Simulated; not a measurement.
# 1 ML Ni on Ir(001), 1 substrate layers: parallel and opposed starts

Aim: find out whether 1 ML Ni on Ir(001), 1 substrate layers carries moments, and which collinear order costs least.

Program: an electronic-structure code. Level of theory: PBE; plane-wave spin-polarised DFT, collinear, PAW, self-consistent single point; PAW set soft_1. Results are calculated unless marked as measured.

## 1. The starting structure

The cell holds 2 atoms: 1 Ir and 1 Ni. Cell: a = 2.709 Å, b = 2.709 Å, c = 15.750 Å, α = 90.0°, β = 90.0°, γ = 90.0°. pseudomorphic film on a typed substrate lattice, hard-sphere layer spacings, unrelaxed, 14 A of vacuum. Vacuum lies along c.

## 2. Run 1 (ferro +)

The density is converged from the given moments; the state reached depends on that start.

All moments start parallel, the simplest order.

The input, input.yaml:

```yaml
crystal:
  lattice:
    - [2.709068, 0.0, 0.0]
    - [0.0, 2.709068, 0.0]
    - [0.0, 0.0, 15.749881]
  atoms:
    - { symbol: Ir, position: [0.0, 0.0, 0.444448] }
    - { symbol: Ni, position: [0.5, 0.5, 0.555552], spin: 1.0 }
magnetization:
  spin_polarized: true
kpoints:
  mp_grid: { grid: [16, 16, 1] }
hamiltonian:
  xc: pbe
  pseudopotentials: { kind: paw, paw: { folder: soft_1 } }
scf:
  occupations: { method: fermi_dirac, width: 0.1 }
  lower_state_search: "off"
checkpoint:
  write: ground.run
  compress: false
  write_wavefunctions: false
  write_every: 100000
```

The run is started by

```console
> dft run input.yaml --threads 4 --pin off --max-ram 8192MiB --backend cpu --events-out ev --progress --plain --runs-dir out
```

Numbers of over 12 decimals in the logs are rounded to 6 here.

Output:

```text
Engine: dft, x86_64-unknown-linux-gnu
Pseudopotentials: kind: paw
Pseudopotential: Ir, paw, valence charge 17, recommended cutoff 420 eV (normal), soft_1/Ir.paw
Pseudopotential: Ni, paw, valence charge 18, recommended cutoff 420 eV (normal), soft_1/Ni.paw
Functional definition: PBE
  parameter kappa = 0.804
  parameter beta = 0.066725
  exchange = pbe_x(kappa = kappa, mu = beta*pi^2/3)
  correlation = pbe_c(beta = beta)
Crystal: 2 atoms, lattice volume = 115.589 Å³
Basis set: ecut = 420 eV, 2289 PW (Γ)
Bands: 22, of which v1, the nominal top of the filled ones, is band 18 counted from 1 (17 counted from 0)
Symmetry: 8 space group operations
Space group: P4mm (ITA 99), of the structure as read, at distance tolerance 4.9e-5 Å
Magnetic group: BNS 99.163 (UNI 823), of the structure as read, at distance tolerance 4.9e-5 Å
k-points: 45 of 256
Non-local potential: Ir, projectors of the file, l = 0: 3, l = 1: 2, l = 2: 2, l = 3: 1
Non-local potential: Ni, projectors of the file, l = 0: 3, l = 1: 2, l = 2: 3, l = 3: 1
PAW form: soft (Blöchl's): semilocal exchange-correlation on the pseudo side does not see the compensation charge
PAW one-centre angular grid: Ir, 590 points (default); XC on 64 Gauss nodes
PAW one-centre angular grid: Ni, 590 points (default); XC on 64 Gauss nodes
Initial density: superposition of atomic densities (neutral atoms: chi_scale 0, normalization atom)
Starting moments: Σ|m| = 1 μB on 1 of 2 sites
Initial wavefunctions: pseudopotential atomic-orbital guess
Functional: x = pbe(κ = 0.804, μ = 0.219515), c = pbe(β = 0.066725)
SCF iter   1: F=—  HF=-17775.817656 eV  |F-HF|=—  |Δ(HF+E_count)|=         —  Δρ=9.14e-2 (↑2.70e-2 ↓9.14e-2)  dr2=2.06e1  dr2_m=1.21e0  M=0.282 μB ∫|m|=0.311 μB  β_m=0.30  ethr=3.10e-3  ⟨swp⟩=7.5  Hψ=10659  notcnv=0
preconditioner: auto → LDOS  [metal: Δε(μ)=0.004 eV  Ē_g=6.684 eV  σ=0.100 eV  W_gap=0.01  n_scr=10 (ndim 8)  ℏωp=15.1 eV  f_vac=0.647  D(μ)=3.25/eV (n_scr^D=10)]
spin=Collinear: LDOS preconditioning applied to the charge; magnetization (m = ρ↑ − ρ↓) channel mixes plain (no charge-response kernel on spin).
SCF iter   2: F=—  HF=-17774.713854 eV  |F-HF|=—  |Δ(HF+E_count)|=    1.10e0  Δρ=5.53e-2 (↑1.61e-2 ↓5.53e-2)  dr2=1.12e1  dr2_m=4.81e-1  M=0.338 μB ∫|m|=0.367 μB  β_m=0.30  ethr=3.10e-3  ⟨swp⟩=2.6  Hψ=3884  notcnv=0  defer=2
SCF iter   3: F=—  HF=-17774.342026 eV  |F-HF|=—  |Δ(HF+E_count)|=   3.72e-1  Δρ=2.41e-2 (↑9.43e-3 ↓2.41e-2)  dr2=4.08e0  dr2_m=1.36e-1  M=0.396 μB ∫|m|=0.434 μB  β_m=0.30  ethr=3.10e-3  ⟨swp⟩=3.2  Hψ=3698  notcnv=0  defer=2
SCF iter   4: F=—  HF=-17774.252871 eV  |F-HF|=—  |Δ(HF+E_count)|=   8.92e-2  Δρ=2.32e-2 (↑9.95e-3 ↓2.32e-2)  dr2=1.14e0  dr2_m=5.03e-2  M=0.450 μB ∫|m|=0.476 μB  β_m=0.30  ethr=3.10e-3  ⟨swp⟩=2.2  Hψ=3422  notcnv=0
SCF iter   5: F=—  HF=-17774.295001 eV  |F-HF|=—  |Δ(HF+E_count)|=   4.21e-2  Δρ=2.17e-2 (↑1.58e-2 ↓2.17e-2)  dr2=1.70e0  dr2_m=1.11e-2  M=0.592 μB ∫|m|=0.625 μB  β_m=1.00  ethr=3.10e-3  ⟨swp⟩=2.4  Hψ=2976  notcnv=0
SCF iter   6: F=—  HF=-17774.228506 eV  |F-HF|=—  |Δ(HF+E_count)|=   6.65e-2  Δρ=1.09e-2 (↑1.70e-3 ↓1.09e-2)  dr2=2.06e-1  dr2_m=3.25e-2  M=0.520 μB ∫|m|=0.557 μB  β_m=0.30  ethr=3.10e-3  ⟨swp⟩=2.1  Hψ=2957  notcnv=0
SCF iter   7: F=—  HF=-17774.246016 eV  |F-HF|=—  |Δ(HF+E_count)|=   1.75e-2  Δρ=4.24e-3 (↑4.24e-3 ↓7.66e-4)  dr2=3.60e-2  dr2_m=4.03e-3  M=0.568 μB ∫|m|=0.603 μB  β_m=1.00  ethr=5.89e-4  ⟨swp⟩=2.4  Hψ=2486  notcnv=0
SCF iter   8: F=—  HF=-17774.246537 eV  |F-HF|=—  |Δ(HF+E_count)|=   5.21e-4  Δρ=1.91e-3 (↑7.36e-4 ↓1.91e-3)  dr2=3.39e-3  dr2_m=1.79e-3  M=0.568 μB ∫|m|=0.605 μB  β_m=0.30  ethr=1.03e-4  ⟨swp⟩=1.9  Hψ=2698  notcnv=0
SCF iter   9: F=—  HF=-17774.246384 eV  |F-HF|=—  |Δ(HF+E_count)|=   1.53e-4  Δρ=1.44e-3 (↑8.15e-4 ↓1.44e-3)  dr2=8.15e-4  dr2_m=1.33e-3  M=0.571 μB ∫|m|=0.607 μB  β_m=0.30  ethr=9.69e-6  ⟨swp⟩=1.8  Hψ=2454  notcnv=0
Mixer restart at iter 9: flushing history
spin-set hold released at iteration 9 (site moments contracting): the magnetisation degrees of freedom join the quasi-Newton model from the next iteration; the mixer history was flushed
[...]
SCF iter  17: F=—  HF=-17774.247886 eV  |F-HF|=—  |Δ(HF+E_count)|=   6.52e-6  Δρ=8.50e-5 (↑7.66e-5 ↓8.50e-5)  dr2=2.45e-5  dr2_m=1.75e-6  M=0.540 μB ∫|m|=0.568 μB  β_m=0.15  ethr=7.35e-9  ⟨swp⟩=2.5  Hψ=3731  notcnv=0  recentre
SCF iter  18: F=—  HF=-17774.247881 eV  |F-HF|=—  |Δ(HF+E_count)|=   4.67e-6  Δρ=4.83e-5 (↑4.83e-5 ↓4.55e-5)  dr2=1.88e-6  dr2_m=2.02e-6  M=0.543 μB ∫|m|=0.571 μB  β_m=0.33  ethr=7.35e-9  ⟨swp⟩=2.4  Hψ=3294  notcnv=0
SCF iter  19: F=—  HF=-17774.247889 eV  |F-HF|=—  |Δ(HF+E_count)|=   8.14e-6  Δρ=4.86e-5 (↑4.86e-5 ↓3.65e-5)  dr2=3.82e-6  dr2_m=9.39e-7  M=0.526 μB ∫|m|=0.554 μB  β_m=0.27  ethr=5.38e-9  ⟨swp⟩=3.2  Hψ=4344  notcnv=0
SCF iter  20: F=—  HF=-17774.247893 eV  |F-HF|=—  |Δ(HF+E_count)|=   4.25e-6  Δρ=2.01e-5 (↑1.90e-5 ↓2.01e-5)  dr2=1.36e-7  dr2_m=3.44e-7  M=0.507 μB ∫|m|=0.534 μB  β_m=0.61  ethr=5.38e-9  ⟨swp⟩=3.1  Hψ=4386  notcnv=0
SCF iter  21: F=—  HF=-17774.247899 eV  |F-HF|=—  |Δ(HF+E_count)|=   5.87e-6  Δρ=1.15e-5 (↑7.42e-6 ↓1.15e-5)  dr2=2.37e-7  dr2_m=3.00e-8  M=0.488 μB ∫|m|=0.513 μB  β_m=0.79  ethr=2.86e-10  ⟨swp⟩=5.0  Hψ=6783  notcnv=0
iter 22 did not close the SCF: its close was put off for a magnetic moment that had not settled (scf_convergence_deferred on its scf_iter line)
SCF iter  22: F=-17774.247900 eV  HF=-17774.247900 eV  |F-HF|=1.79e-9  |Δ(HF+E_count)|=   1.24e-6  Δρ=4.86e-6 (↑2.22e-6 ↓4.86e-6)  dr2=3.88e-8  dr2_m=7.58e-9  M=0.486 μB ∫|m|=0.511 μB  β_m=0.90  ethr=2.86e-10  ⟨swp⟩=1.4  Hψ=5656  notcnv=0
iter 23 did not close the SCF: its close was put off for a magnetic moment that had not settled (scf_convergence_deferred on its scf_iter line)
SCF iter  23: F=-17774.247900 eV  HF=-17774.247900 eV  |F-HF|=1.34e-8  |Δ(HF+E_count)|=   4.07e-8  Δρ=2.63e-6 (↑1.79e-6 ↓2.63e-6)  dr2=1.99e-8  dr2_m=1.08e-9  M=0.484 μB ∫|m|=0.509 μB  β_m=0.85  ethr=1.11e-10  ⟨swp⟩=1.1  Hψ=6548  notcnv=0
SCF iter  24: F=-17774.247900 eV  HF=-17774.247900 eV  |F-HF|=2.55e-9  |Δ(HF+E_count)|=   2.66e-9  Δρ=6.34e-7 (↑3.05e-7 ↓6.34e-7)  dr2=8.60e-10  dr2_m=1.19e-10  M=0.484 μB ∫|m|=0.510 μB  ethr=5.69e-11  ⟨swp⟩=1.0  Hψ=5202  notcnv=0
SCF 1 converged in 24 iterations: F = -17774.247900 eV  dr2 = 8.60e-10
  greatest PAW one-centre occupation: 1.001 electrons in one spin orbital (limit 2), on the Ni atom at site 1 (counted from 0), in its partial waves of l = 1
SCF converged after 24 iterations
Magnetization: 0.4841 μB (17.7421 up, 17.2579 down)
Absolute magnetization: 0.5098 μB (∫|ρ↑−ρ↓|, with the PAW one-centre terms)
Spin contamination: 0.0065 ħ² per cell (⟨S²⟩ above its minimum at these occupations)
Per-site moments (μB) at R_I (Å): [(0.176514, 1.070244), (0.287714, 1.070244)]
Free energy (F): -17774.247900 eV
Harris-Foulkes:  -17774.247900 eV  (|F-HF|=2.55e-9)
Internal energy: -17774.101771 eV  (E = F + TS)
E sigma→0 (E₀):  -17774.174836 eV
Entropy (-TS):   -0.146129 eV (-73.065 meV/atom)
Fermi energy:    0.812652 eV
--- Per-component energies (eV) ---
  E_band       = -1074.505906
  E_kinetic    = 872.429660
  E_local      = -29180.295367  (includes V_loc(G=0)·N_el)
  E_nonlocal   = 75.926479
  E_hartree    = 14218.790850
  E_xc         = -337.784208
  E_vxc        = -394.957365  (∫ρ·V_xc dr)
  E_paw        = -10924.950680  (= ΣΔE_a)
  E_vpaw       = -885.195569  (= ΣTr[D̂ρ^β])
  E_aug_tail   = 0.001295  (compensation charges beyond the density's cutoff)
  E_ewald      = 7501.780201
  E_smearing   = -0.146129  (= −TS)
  E_closure    = 0.000000  (closes the sum)
  Σ components = -17774.247900   (vs F -17774.247900, Δ=0.00e0)
```

The job ended after 8.7 s (4 threads of Intel Xeon Platinum 8488C (Sapphire Rapids), shared host; peak memory 0.59 GiB).

In the SCF lines HF is the Harris–Foulkes energy and dr2 the Hartree energy of the density residual, in eV; the loop may stop once dr2 is under the threshold and the program's other checks hold. Hψ counts applications of the Hamiltonian.

Site moment by atom:

```csv
atom,site moment (μB)
Ir1,0.177
Ni2,0.288
```

The run ends ferromagnetic, with moments up to 0.288 μB.

## 3. Run 2 (antiferro q=(1/2,1/2,0) +−)

Wavevectors q are in fractions of the reciprocal vectors of the first cell as typed.

Now an order with opposed moments, at the same cutoff and smearing.

The cell is doubled to 4 atoms to hold this order.

input.yaml, the sections that differ from step 2:

```yaml
crystal:
  lattice:
    - [5.418136, 0.0, 0.0]
    - [2.709068, 2.709068, 0.0]
    - [0.0, 0.0, 15.749881]
  atoms:
    - { symbol: Ir, position: [0.0, 0.0, 0.444448] }
    - { symbol: Ir, position: [0.5, 0.0, 0.444448] }
    - { symbol: Ni, position: [0.0, 0.5, 0.555552], spin: 1.0 }
    - { symbol: Ni, position: [0.5, 0.5, 0.555552], spin: -1.0 }
kpoints:
  mp_grid: { grid: [8, 16, 1] }
# magnetization, hamiltonian, scf, checkpoint: as in step 2
```

Output:

```text
[...]
Crystal: 4 atoms, lattice volume = 231.178 Å³
Basis set: ecut = 420 eV, 4509 PW (Γ)
Bands: 44, of which v1, the nominal top of the filled ones, is band 35 counted from 1 (34 counted from 0)
[... 1 set-up line left out ...]
[...]
k-points: 25 of 128
[...]
Starting moments: Σ|m| = 2 μB on 2 of 4 sites
Starting magnetic order: antiferromagnet; a translation exchanges its spin sublattices: spin-degenerate at every k-point
[...]
SCF iter   1: F=—  HF=-35551.646329 eV  |F-HF|=—  |Δ(HF+E_count)|=         —  Δρ=6.76e-2 (↑6.76e-2 ↓6.76e-2)  dr2=4.09e1  dr2_m=2.48e0  M=0.000 μB ∫|m|=0.449 μB  β_m=0.30  ethr=3.10e-3  ⟨swp⟩=8.8  Hψ=5274  notcnv=0  defer=10
[...]
SCF iter  28: F=-35548.495341 eV  HF=-35548.495341 eV  |F-HF|=2.40e-10  |Δ(HF+E_count)|=  3.49e-10  Δρ=2.00e-7 (↑1.99e-7 ↓2.00e-7)  dr2=3.09e-10  dr2_m=1.09e-11  M=0.000 μB ∫|m|=0.000 μB  ethr=1.60e-12  ⟨swp⟩=1.3  Hψ=2842  notcnv=0
WARN: the starting moments were not kept: the SCF closed with an absolute magnetisation of 6.3e-5 μB, where they sum to 2 μB in size (2 sites). That is at most 0.1 of that sum. Measured as dr2_m measures the in/out step, that magnetisation stands 3.5e-9 eV from none, at or under the dr2_threshold of 1.0e-7 eV: it is no larger than a step whose dr2_m would equal this threshold. The system may hold no moment; this SCF  [...]
SCF 1 converged in 28 iterations: F = -35548.495341 eV  dr2 = 3.09e-10
[...]
SCF converged after 28 iterations
Magnetization: 0.0000 μB (35.0000 up, 35.0000 down)
Absolute magnetization: 0.0001 μB (∫|ρ↑−ρ↓|, with the PAW one-centre terms)
[...]
Per-site moments (μB) at R_I (Å): [(1.9497412388377458e-17, 1.070244), (-1.949617633121177e-17, 1.070244), (2.506205251447373e-5, 1.070244), (-2.506205251447374e-5, 1.070244)]
Free energy (F): -35548.495341 eV
[...]
Internal energy: -35548.201305 eV  (E = F + TS)
E sigma→0 (E₀):  -35548.348323 eV
Entropy (-TS):   -0.294037 eV (-73.509 meV/atom)
Fermi energy:    0.801922 eV
[...]
```

Run time: 11 s. Hardware: 4 threads; peak memory 0.74 GiB.

The site moment vanishes on all atoms.

The run ends non-magnetic by the rule used here (no moment over 0.15 μB; the largest is 0.000), 0.115 meV an atom above the first run in free energy.

## 4. Order 3, typed as antiferro q=(0,1/2,0) +−

The density is converged from the given moments; the state reached depends on that start.

This order needs a doubled cell of 4 atoms.

This run holds the same structure in another cell (a 5.418 → 2.709 Å, b 3.831 → 5.418 Å, γ 45.0 → 90.0°).

input.yaml, the sections that differ from step 3:

```yaml
crystal:
  lattice:
    - [2.709068, 0.0, 0.0]
    - [0.0, 5.418136, 0.0]
    - [0.0, 0.0, 15.749881]
  atoms:
    - { symbol: Ir, position: [0.0, 0.0, 0.444448] }
    - { symbol: Ir, position: [0.0, 0.5, 0.444448] }
    - { symbol: Ni, position: [0.5, 0.25, 0.555552], spin: 1.0 }
    - { symbol: Ni, position: [0.5, 0.75, 0.555552], spin: -1.0 }
kpoints:
  mp_grid: { grid: [16, 8, 1] }
# magnetization, hamiltonian, scf, checkpoint: as in step 3
```

Output:

```text
[...]
Crystal: 4 atoms, lattice volume = 231.178 Å³
Basis set: ecut = 420 eV, 4515 PW (Γ)
Bands: 44, of which v1, the nominal top of the filled ones, is band 35 counted from 1 (34 counted from 0)
Symmetry: 4 space group operations
[...]
k-points: 45 of 128
[...]
Starting moments: Σ|m| = 2 μB on 2 of 4 sites
[...]
Per-site moments (μB) at R_I (Å): [(6.382303135117473e-17, 1.070244), (-6.382291772950009e-17, 1.070244), (4.9260600098019626e-6, 1.070244), (-4.9260600098019626e-6, 1.070244)]
Free energy (F): -35548.495337 eV
[...]
Internal energy: -35548.201300 eV  (E = F + TS)
E sigma→0 (E₀):  -35548.348318 eV
Entropy (-TS):   -0.294037 eV (-73.509 meV/atom)
Fermi energy:    0.801935 eV
[...]
[key lines of the parts left out:]
SCF converged after 29 iterations
Magnetization: 0.0000 μB (35.0000 up, 35.0000 down)
```

Run time: 16 s. Hardware: 4 threads; peak memory 0.9 GiB; 61 s of CPU time.

The site moment vanishes on all atoms.

The run ends non-magnetic by the rule used here (no moment over 0.15 μB; the largest is 0.000), 0.116 meV an atom above the first run in free energy.

## 5. Energies of the orders

Lowest of the starts tried; no proof of the ground state; «order kept» is no where a typed moment turned over or fell under 0.15 μB. Ranking, by row:

| typed order | final state | order kept | energy over the lowest (meV an atom) | energy (meV a magnetic atom) | largest moment (μB) | net moment (μB a cell) | atoms |
| --- | --- | --- | --- | --- | --- | --- | --- |
| ferro + | ferromagnetic | yes | 0 | 0 | 0.288 | 0.484 | 2 |
| antiferro q=(1/2,1/2,0) +- | non-magnetic | no | 0.115 | 0.23 | 0 | 0 | 4 |
| antiferro q=(0,1/2,0) +- | non-magnetic | no | 0.116 | 0.232 | 0 | 0 | 4 |

## 6. Outcome

| Quantity | Value |
| --- | --- |
| lowest state found | ferromagnetic (typed ferro +) |
| largest site moment in that state | 0.288 μB |
| net moment a cell in that state | 0.48 μB |
| next state | non-magnetic, 0.230 meV a magnetic atom higher |

What this shows: Of the runs that finished, the ferromagnetic state from the start «ferro +» lies lowest, with moments up to 0.288 μB, 0.23 meV a magnetic atom below the next, a non-magnetic state. That difference is the free energy gained by forming the moments at this smearing; at zero width it is larger. 2 of 3 starts lost or turned typed moments, so their energies belong to the state reached, not the one typed. A coupling run on the lowest state with moments reads a negative rotation (-2.1 meV a cell at q = (0.21, 0.21, 0.00) of its cell, a point of a coarse mesh), so another order, collinear or not, may lie lower; for orders in the ranking the self-consistent energies outweigh this reading. These are free energies at a smearing of 0.1 eV.

To bear in mind: Only free energies at a smearing of 0.1 eV are compared; with states at the Fermi level the differences shift at zero width. Only the starts of this study were tried, which is no proof of the ground state: further patterns and wavevectors are not in the ranking. The program's own search for lower states was off in the run that this rests on.

[Logs and program files are shortened in this print: banners, set-up blocks, solver, clock and traceback lines can be left out without a mark of their own.]

[Logs are printed without paths, hosts, clocks, repeated set-up lines and the standing remarks that a program may print on its own settings, such as how far it seeks lower states.]

[Hosts, paths, dates, database ids (printed as entryN), source tags and the programs' standing remarks are cut or masked in the printed files.]

[Where a cell is said to come from a database of computed structures, the database is the Materials Project.]
